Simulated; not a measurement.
```
! title: Lattice dynamics of KAg (built on the sites of a database entry of CsAu)
! method: DFT PBEsol, scalar-relativistic, plane waves, PAW
! program: unnamed code
! settings of one run: cutoff 420 eV, 10×10×10 k-mesh, 2×2×2 q-mesh, Methfessel-Paxton occupations, smearing width 0.15 eV
! cost: 5 runs, 70 s in all on 4 threads of Arm Neoverse V2, shared host (the runs of this entry)
! notes: The structure was built from a prototype and need not be the compound’s stable phase. The program’s warnings: vibrations at or below zero. With no gap, or one that is small against the smearing, the frequencies hang on the k mesh and the smearing, most of all near Kohn anomalies. The starting cell was built on a prototype and not taken from a measurement, so the phase need not exist. The q mesh stands for a supercell only 8.0 Å across, so branches between the solved wavevectors are rough. These are harmonic frequencies at zero temperature: anharmonic shifts, linewidths and thermal expansion are left out.
! space group after relaxation (within 0.01 Å): Pm-3m
! volume per atom: 31.6 Å³
! electronic character: no gap on this mesh
! highest optical mode at the zone centre (no LO-TO term): 105 cm⁻¹
! lowest optical zone-centre mode: 105 cm⁻¹
! lowest mode on the q mesh (acoustic modes at Γ apart): -25.7 cm⁻¹
! highest frequency on the path or at a solved wavevector: 132 cm⁻¹
! imaginary modes on the 2×2×2 q mesh: yes
CELL_PARAMETERS angstrom
3.98317 0.00000 0.00000
0.00000 3.98317 0.00000
0.00000 0.00000 3.98317
ATOMIC_POSITIONS crystal
K 0.50000 0.50000 0.50000
Ag 0.00000 0.00000 0.00000
```

[Logs are printed without paths, hosts, clocks, repeated set-up lines and the standing remarks that a program may print on its own settings, such as how far it seeks lower states.]

[Hosts, paths, dates, database ids (printed as entryN), source tags and the programs' standing remarks are cut or masked in the printed files.]
